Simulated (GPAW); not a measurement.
# Os(0001): dipole along the normal against field, fitted and tested on a withheld row

System: Os(0001), 7 Os in the cell. Cell as run: a = 2.740, b = 2.740, c = 26.979 Å, angles 90.0, 90.0, 60.0°, 7 atoms. From the study “A 7-layer slab of Os(0001) in an electric field”.

Method: GPAW, PAW setups; slab in vacuum, relaxation; induced dipole against applied field (GPAW 26.7.0). Settings shared by all rows: cutoff 400 eV. The two faces differ by 0.052 eV, the step that the slab's dipole makes (e p/(ε0 A) gives 0.052 eV), so the dipole layer is needed. The lowest atoms were held at bulk positions, which alone makes the faces unlike. The in-plane lattice was kept as typed, which isn't the functional's own and leaves some strain; spin-orbit coupling and temperature are left out.

Computed values, one withheld:

```tsv
field (V/Å)	dipole along the normal (e·Å)
-0.2	-0.1169
-0.1	?
-0.05	-0.0278
0	0.0019
0.05	0.0315
0.1	0.0612
0.2	0.1206
0.3	0.1800
```

**Question.** Fit the rows given and predict the dipole along the normal at field = -0.1 V/Å.

**Law.** In a weak field the induced dipole is proportional to the field, so the points should lie on a straight line whose intercept is the permanent dipole. In symbols, p = c0 + c1 F, with dipole along the normal in e·Å.

**Fit.** Least squares on 7 rows: the means are 0.0571429 for F and 0.0357857 for the value; the sums about the means are Sxx = 0.162143 and Sxy = 0.0962707. So c1 = Sxy/Sxx = 0.59374 and c0 = 0.0357857 − c1 × 0.0571429 = 0.0018577.

```tsv
field (V/Å)	computed	fit	computed − fit
-0.2	-0.1169	-0.11689	-0.00001
-0.05	-0.0278	-0.02783	0.00003
0	0.0019	0.00186	0.00004
0.05	0.0315	0.03154	-0.00004
0.1	0.0612	0.06123	-0.00003
0.2	0.1206	0.12061	-0.00001
0.3	0.1800	0.17998	0.00002
```

The slope, 0.594 e Å²/V, is the response of the cell; times 14.40 eV Å it is a polarisability volume α of 8.55 Å³. Over the cell's area of 6.502 Å², 4πα/A = 16.5 Å, which in a slab model is d (1 − 1/ε).

**Prediction.** At field = -0.1 V/Å the law predicts -0.05752 e·Å. The computed value is -0.0575 e·Å, within one unit of its last digit of the prediction. The row lies between fitted rows, so this is an interpolation. The miss is of the size of the rounding of the printed values.

Wall times in the study that this comes from, which may hold more runs than are used here (GPAW, whole script, PBE, Os, 7 atoms, k-mesh 13×13, cutoff 400 eV): 8 runs, 4.6 to 21 min each, on 1 thread of Arm Neoverse V2, shared host.

[Logs are printed without paths, hosts, clocks, repeated set-up lines and the standing remarks that a program may print on its own settings, such as how far it seeks lower states.]

[Hosts, paths, dates, database ids (printed as entryN), source tags and the programs' standing remarks are cut or masked in the printed files.]
